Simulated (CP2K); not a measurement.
# Inner-shell spectrum of fluorosilane

Where do the core excitations of fluorosilane lie (Si L₂,₃ and F K edges), and which settings decide that?

Program: CP2K 2026.2. Level of theory: linear-response TDDFT with core-valence separation, all-electron GAPW. Results are calculated unless marked as measured.

## (1) Set-up

Bond lengths: F1–Si2 1.603 Å, Si2–H3 1.485 Å, Si2–H4 1.485 Å, Si2–H5 1.485 Å. Angles: F1–Si2–H3 109.2°, F1–Si2–H4 109.2°, F1–Si2–H5 109.2°, H3–Si2–H4 109.7°, H3–Si2–H5 109.7°, H4–Si2–H5 109.7°.

## (2) Geometry

The start structure is a rough guess, built from the bonding pattern.

Input file run.inp:

```
&GLOBAL
  PROJECT mol
  RUN_TYPE GEO_OPT
  PRINT_LEVEL LOW
  PREFERRED_DIAG_LIBRARY SCALAPACK
&END GLOBAL
&MOTION
  &GEO_OPT
    OPTIMIZER BFGS
    MAX_ITER 60
    MAX_FORCE 6.0E-4
    MAX_DR 6.0E-3
    RMS_DR 3.0E-3
  &END GEO_OPT
&END MOTION
&FORCE_EVAL
  &DFT
    BASIS_SET_FILE_NAME BASIS_MOLOPT_UZH
    POTENTIAL_FILE_NAME POTENTIAL_UZH
    CHARGE 0
    &MGRID
      CUTOFF 320
      REL_CUTOFF 40
    &END MGRID
    &SCF
      EPS_SCF 1.0E-6
      MAX_SCF 60
    &END SCF
    &XC
      &XC_FUNCTIONAL PBE
      &END XC_FUNCTIONAL
    &END XC
  &END DFT
  &SUBSYS
    &CELL
      ABC 10 10 10
      PERIODIC XYZ
    &END CELL
    &TOPOLOGY
      &CENTER_COORDINATES
      &END CENTER_COORDINATES
    &END TOPOLOGY
    &COORD
      F     1.557500   -0.034800   -0.237000
      Si   -0.026900    0.000600    0.004100
      H    -0.518300    1.390100   -0.177900
      H    -0.321700   -0.458100    1.385400
      H    -0.690600   -0.897800   -0.974500
    &END COORD
    &KIND F
      BASIS_SET TZV2P-MOLOPT-PBE-GTH-q7
      POTENTIAL GTH-PBE-q7
    &END KIND
    &KIND Si
      BASIS_SET TZV2P-MOLOPT-PBE-GTH-q4
      POTENTIAL GTH-PBE-q4
    &END KIND
    &KIND H
      BASIS_SET TZV2P-MOLOPT-PBE-GTH-q1
      POTENTIAL GTH-PBE-q1
    &END KIND
  &END SUBSYS
&END FORCE_EVAL
```

Launch:

```
$ OMP_NUM_THREADS=2 cp2k.psmp -i run.inp -o run.out
```

Numbers of over 12 decimals in the logs are rounded to 6 here.

The log of the run:

```text
 [... set-up and first SCF ...]
    13 DIIS/Diag.  0.15E-06    0.5     0.00000025       -29.9858709939 -1.23E-11
  *** SCF run converged in    13 steps ***
  Electronic density on regular grids:        -13.9999976184        0.0000023816
  Core density on regular grids:               13.9999999989       -0.0000000011
  Total charge density on r-space grids:        0.0000023806
  Total charge density g-space grids:           0.0000023806
  Overlap energy of the core charge distribution:               3.34365e-08
[...]
Total charge density on r-space grids:        0.0000039691
  Total charge density g-space grids:           0.0000039691
  Overlap energy of the core charge distribution:               3.16309e-08
  Self energy of the core charge distribution:                -78.830586
  Core Hamiltonian energy:                                     21.844945
  Hartree energy:                                              33.942498
  Exchange-correlation energy:                                 -6.943179
  Total energy:                                               -29.986322
 ENERGY| Total FORCE_EVAL ( QS ) energy [hartree]            -29.986322
```

The job ended after 46 s (2 threads of Arm Neoverse V1, shared host; peak memory 0.59 GiB).

The optimisation converged. Bond lengths (Å): F1–Si2 1.610, Si–H 1.486.

## (3) Si L₂,₃ edge, PBEh(45%), aug-pc-2

One atom of each bonding pattern is excited: Si2 (bonded to F and 3 H).

Input file run.inp:

```
&GLOBAL
  PROJECT mol
  RUN_TYPE ENERGY
  PRINT_LEVEL LOW
  PREFERRED_DIAG_LIBRARY SCALAPACK
&END GLOBAL
&FORCE_EVAL
  &DFT
    BASIS_SET_FILE_NAME EMSL_BASIS_SETS
    POTENTIAL_FILE_NAME POTENTIAL
    AUTO_BASIS RI_XAS MEDIUM
    CHARGE 0
    &MGRID
      CUTOFF 300
      REL_CUTOFF 50
      NGRIDS 5
    &END MGRID
    &QS
      METHOD GAPW
    &END QS
    &POISSON
      PERIODIC NONE
      PSOLVER WAVELET
    &END POISSON
    &SCF
      SCF_GUESS ATOMIC
      EPS_SCF 1.0E-07
      MAX_SCF 60
    &END SCF
    &RELATIVISTIC
      METHOD ZORA
      ZORA_TYPE MP
      TRANSFORMATION ATOM
    &END RELATIVISTIC
    &XC
      &XC_FUNCTIONAL
        &HYB_GGA_XC_PBEH
          _BETA 0.45
        &END HYB_GGA_XC_PBEH
      &END XC_FUNCTIONAL
      &HF
        FRACTION 0.45
        &MEMORY
          MAX_MEMORY 3600
        &END MEMORY
      &END HF
    &END XC
    &XAS_TDP
      &DONOR_STATES
        DEFINE_EXCITED BY_INDEX
        ATOM_LIST 2
        STATE_TYPES 2p
        N_SEARCH 6
        LOCALIZE
      &END DONOR_STATES
      TAMM_DANCOFF T
      N_EXCITED 16
      EXCITATIONS RCS_SINGLET
      EXCITATIONS RCS_TRIPLET
      SOC
      GRID Si 150 200
      &KERNEL
        RI_REGION 3
        &XC_FUNCTIONAL
          &HYB_GGA_XC_PBEH
            _BETA 0.45
          &END HYB_GGA_XC_PBEH
        &END XC_FUNCTIONAL
        &EXACT_EXCHANGE
          FRACTION 0.45
        &END EXACT_EXCHANGE
      &END KERNEL
    &END XAS_TDP
    &LOCALIZE
    &END LOCALIZE
  &END DFT
  &SUBSYS
    &CELL
      ABC 11 11 11
      PERIODIC NONE
    &END CELL
    &TOPOLOGY
      &CENTER_COORDINATES
      &END CENTER_COORDINATES
    &END TOPOLOGY
    &COORD
      F     1.545869   -0.032959   -0.251552
      Si   -0.042648    0.001038    0.007274
      H    -0.512795    1.399246   -0.175284
      H    -0.299915   -0.461863    1.396172
      H    -0.690511   -0.905463   -0.976610
    &END COORD
    &KIND F
      BASIS_SET aug-pc-2
      POTENTIAL ALL
    &END KIND
    &KIND Si
      BASIS_SET aug-pc-2
      POTENTIAL ALL
    &END KIND
    &KIND H
      BASIS_SET aug-pc-2
      POTENTIAL ALL
    &END KIND
  &END SUBSYS
&END FORCE_EVAL
```

The log of the run:

```text
[banner, memory and clock lines left out]
 [... set-up lines ...]
 [... banner ...]
 TOTAL NUMBERS AND MAXIMUM NUMBERS
  Total number of            - Atomic kinds:                                   3
                             - Atoms:                                          5
                             - Shell sets:                                    53
                             - Shells:                                        57
                             - Primitive Cartesian functions:                 89
                             - Cartesian basis functions:                    189
                             - Spherical basis functions:                    165
  Maximum angular momentum of the orbital basis functions:                     3
 SCF PARAMETERS         Density guess:                                    ATOMIC
                        max_scf:                                              60
                        max_scf_history:                                       0
                        max_diis:                                              4
                        eps_scf:                                        1.00E-07
                        eps_scf_history:                                0.00E+00
                        eps_diis:                                       1.00E-01
                        eps_eigval:                                     1.00E-05
                        level_shift [a.u.]:                             0.000000
                        Mixing method:                           DIRECT_P_MIXING
                        No outer SCF
 Extrapolation method: initial_guess
 Number of electrons:                                                         26
 Number of occupied orbitals:                                                 13
 Number of molecular orbitals:                                                13
 Number of orbital functions:                                                165
 Number of independent orbital functions:                                    165
 SCF WAVEFUNCTION OPTIMIZATION
  Step     Update method      Time    Convergence         Total energy    Change
     1 P_Mix/Diag. 0.40E+00   12.3     0.34219686      -392.0151649224 -3.92E+02
     2 P_Mix/Diag. 0.40E+00    1.7     0.20972110      -391.9847782385  3.04E-02
     3 P_Mix/Diag. 0.40E+00    1.7     0.13630923      -391.9877519257 -2.97E-03
     4 P_Mix/Diag. 0.40E+00    1.8     0.08976022      -391.9979354303 -1.02E-02
     5 DIIS/Diag.  0.45E-02    1.7     0.06849252      -392.0072127536 -9.28E-03
     6 DIIS/Diag.  0.19E-02    1.7     0.00322998      -392.0259764799 -1.88E-02
     7 DIIS/Diag.  0.59E-02    1.7     0.00550797      -392.0259571248  1.94E-05
     8 DIIS/Diag.  0.27E-03    1.7     0.00022876      -392.0259795534 -2.24E-05
     9 DIIS/Diag.  0.14E-03    1.8     0.00015423      -392.0259795522  1.20E-09
    10 DIIS/Diag.  0.12E-04    2.0     0.00001239      -392.0259795950 -4.28E-08
    11 DIIS/Diag.  0.76E-05    2.4     0.00000164      -392.0259795950 -7.30E-11
    12 DIIS/Diag.  0.38E-05    1.7     0.00000066      -392.0259795951 -6.93E-12
    13 DIIS/Diag.  0.42E-06    1.7     0.00000055      -392.0259795951 -4.04E-12
    14 DIIS/Diag.  0.51E-07    1.7     0.00000003      -392.0259795951 -6.25E-13
  *** SCF run converged in    14 steps ***
  Electronic density on regular grids:        -17.7732102986        8.2267897014
  Core density on regular grids:               26.0000000000       -0.0000000000
  Hard and soft densities (Lebedev):         -127.7971514550     -119.5703628799
  Total Rho_soft + Rho1_hard - Rho1_soft      -25.9999988738
  Total charge density (r-space):               0.0000011262
  Total Rho_soft + Rho0_soft (g-space):         0.0000011331
  Overlap energy of the core charge distribution:               1.17018e-07
  Self energy of the core charge distribution:               -234.455219
  Core Hamiltonian energy:                                   -166.057004
  Hartree energy:                                              56.155604
  Exchange-correlation energy:                                 -5.980365
  Hartree-Fock Exchange energy:                               -14.194515
  GAPW| Exc from hard and soft atomic rho1:                   -12.200783
  GAPW| local Eh = 1 center integrals:                        -15.293697
  Total energy:                                              -392.025980
  !===========================================================================!
  !                              XAS TDP                                      !
  !    Starting TDDFPT driven X-rays absorption spectroscopy calculations     !
  !===========================================================================!
  # Create and initialize the XAS_TDP environment
 LOCALIZE| The spread relative to a set of orbitals is computed
 LOCALIZE| Orbitals to be localized: Those with index between          1 and        6
 LOCALIZE| Spread defined by the Berry phase operator
 LOCALIZE| Optimal unitary transformation generated by Jacobi algorithm
  XAS_TDP| Reference calculation: Restricted Closed-Shell Kohn-Sham
  XAS_TDP| Tamm-Dancoff Approximation (TDA): On
  XAS_TDP| Transition Dipole Representation: VELOCITY
  XAS_TDP| EPS_PGF_XAS: 1.0E-05 (= EPS_PGF_ORB)
  XAS_TDP| EPS_FILTER: 1.0E-10
  XAS_TDP| Radial Grid(s) Info: Kind,  na,  nr
                                  Si, 150, 200
  XAS_TDP| RI Region's Radius:  3.00 Ang
  XAS_TDP| XC Kernel Functional(s) used for the kernel:
 [... set-up lines ...]
  XAS_TDP| Exact Exchange Kernel: Yes
  EXACT_EXCHANGE| Scale: 0.450
  EXACT_EXCHANGE| Potential : Coulomb
  EXACT_EXCHANGE| EPS_SCREENING: 1.0E-08
  XAS_TDP| Overlap matrix occupation:  1.00
  # Localizing core orbitals for better identification
    Spread Functional     sum_in -w_i ln(|z_in|^2)    sum_in w_i(1-|z_in|^2)
                          sum_in w_i(1-|z_in|^2)/n
    Initial Spread (Berry) :                 1.5298504131        1.5202475334
                                             0.2533745889
    Localization by iterative Jacobi rotation
    Localization  for spin   1 converged in   6368 iterations
    Spread Functional     sum_in -w_i ln(|z_in|^2)    sum_in w_i(1-|z_in|^2)
                          sum_in w_i(1-|z_in|^2)/n
    Total Spread (Berry) :                   1.2294899854        1.2241984086
                                             0.2040330681
  # Diagonalize localized MOs wrt the KS matrix in the subspace of each excited
    atom for better donor state identification.
  # Assign the relevant subset of the    6  lowest energy MOs to excited atoms
                    Associated    Associated        Distance to   MO spread (Ang^2)
  Spin  MO index    atom index     atom kind    MO center (Ang)   -w_i ln(|z_ij|^2)
     1         1             2            Si          3.179E-06           4.703E-03
     1         3             2            Si          1.238E-03           1.074E-01
     1         4             2            Si          6.858E-04           1.018E-01
     1         5             2            Si          2.229E-04           1.014E-01
     1         6             2            Si          2.227E-04           1.014E-01
  # Integrating the xc kernel on the atomic grids ...
      Excited atom, natoms in RI_REGION:
                 2                    5
  # Computing the RI 3-center Coulomb integrals ...
  # Computing the RI 3-center Exchange integrals for batch    1(/   1) of 1 atoms of kind: Si
  # Start of calculations for donor state of type 2p for atom   2 of kind Si
    The following localized MO(s) have been associated with the donor state(s)
    based on the overlap with the components of a minimal STO basis:
                                             Spin   MO index     overlap(sum)
                                                1          4          1.42445
                                                1          5          1.36888
                                                1          6          1.15843
    The next best overlap for spin 1 is 0.00199 for MO with index    3
    Mulliken population analysis retricted to the associated MO(s) yields:
                                                  Spin  MO index     charge
                                                     1         4      1.000
                                                     1         5      1.001
                                                     1         6      1.001
    Calculations done:
    First singlet XAS excitation energy (eV):                100.876373
    First triplet XAS excitation energy (eV):                100.606479
    First SOC XAS excitation energy (eV):                    100.444018
  !===========================================================================!
  !     End of TDDFPT driven X-rays absorption spectroscopy calculations      !
  !===========================================================================!
 ENERGY| Total FORCE_EVAL ( QS ) energy [hartree]           -392.025980
```

Elapsed: 2.2 min, on 2 threads; peak memory 1.7 GiB; 1.8 min of CPU time.

165 basis functions. The leading line of an atom is its first one with 35 % of the strongest within 2.5 eV of its lowest line over the strength cut. The first lines with a strength over 0.0003, states within 0.01 eV together:

```csv
atom,energy (eV),states,"strength, one atom"
Si2 (bonded to F and 3 H),100.44,3,0.0003
,100.60,2,0.0055
,100.76,1,0.0018
,101.15,2,0.0059
,101.39,1,0.0051
,102.31,1,0.0006
,102.37,2,0.0018
```

Broadened with Gaussians of full width 0.5 eV, alike atoms added (oscillator strength per eV; rows of zeros left out):

```
E (eV)    sum
100.25  0.003
100.50  0.011
100.75  0.014
101.00  0.014
101.25  0.018
101.50  0.011
101.75  0.003
102.00  0.010
102.25  0.048
102.50  0.076
102.75  0.066
103.00  0.074
103.25  0.040
103.50  0.007
103.75  0.001
104.00  0.004
104.25  0.014
104.50  0.026
104.75  0.028
105.00  0.029
105.25  0.027
105.50  0.022
105.75  0.014
106.00  0.011
106.25  0.006
106.50  0.002
106.75  0.002
107.00  0.001
107.25  0.001
```

## (4) GW2X correction, Si L₂,₃ edge

Changed: GW2X switched on. The orbitals of the earlier run with this functional and basis are copied in, so most of the SCF is skipped.

Edit run.inp of step 3 so:

```diff
@@ -25,3 +25,3 @@
     &SCF
-      SCF_GUESS ATOMIC
+      SCF_GUESS RESTART
       EPS_SCF 1.0E-07
@@ -72,2 +72,4 @@
       &END KERNEL
+      &GW2X
+      &END GW2X
     &END XAS_TDP
```

The log of the run:

```text
 [... SCF ...]
 Total energy:                                              -392.025980
 [...]
  # Start of calculations for donor state of type 2p for atom   2 of kind Si
    The following localized MO(s) have been associated with the donor state(s)
    based on the overlap with the components of a minimal STO basis:
                                             Spin   MO index     overlap(sum)
                                                1          4          1.42445
                                                1          5          1.36888
                                                1          6          1.15843
    The next best overlap for spin 1 is 0.00199 for MO with index    3
    Mulliken population analysis retricted to the associated MO(s) yields:
                                                  Spin  MO index     charge
                                                     1         4      1.000
                                                     1         5      1.001
                                                     1         6      1.001
    - GW2X correction for donor MO with spin  1 and MO index    4:
                             iteration                convergence (eV)
                                     1                        6.480710
                                     2                        0.224838
                                     3                        0.411578
                                     4                        0.103550
[...]
Final GW2X shift for this donor MO (eV):   3.332869
    - GW2X correction for donor MO with spin  1 and MO index    5:
                             iteration                convergence (eV)
[...]
Final GW2X shift for this donor MO (eV):   3.324445
    - GW2X correction for donor MO with spin  1 and MO index    6:
                             iteration                convergence (eV)
[...]
2                        0.284820
                                     3                       -0.001910
      Final GW2X shift for this donor MO (eV):   3.324512
    Calculations done:
    First singlet XAS excitation energy (eV):                104.200885
    First triplet XAS excitation energy (eV):                103.939306
    First SOC XAS excitation energy (eV):                    103.774719
    Ionization potentials for XPS (GW2X + SOC):              108.732051
                                                             108.144783
                                                             108.102565
  !===========================================================================!
  !     End of TDDFPT driven X-rays absorption spectroscopy calculations      !
  !===========================================================================!
 ENERGY| Total FORCE_EVAL ( QS ) energy [hartree]           -391.193683
```

Wall time 2 min (2 threads); peak memory 1.8 GiB.

The closing ENERGY line (-391.194 Ha) differs from the SCF total energy (-392.026 Ha); it is printed after the GW2X step and isn't used here.

The lowest line over the strength cut lies at 103.93 eV, against 100.44 eV (PBEh(45%), aug-pc-2).

Core ionisation energies at this level: Si2 108.10/108.14/108.73 eV; the 2p½ level lies 0.61 eV above the 2p3/2 pair.

[end of part 1 of 2]

[Banner, clock and machine lines of the logs are left out without a mark of their own.]

[Logs are printed without paths, hosts, clocks, repeated set-up lines and the standing remarks that a program may print on its own settings, such as how far it seeks lower states.]

[Hosts, paths, dates, database ids (printed as entryN), source tags and the programs' standing remarks are cut or masked in the printed files.]
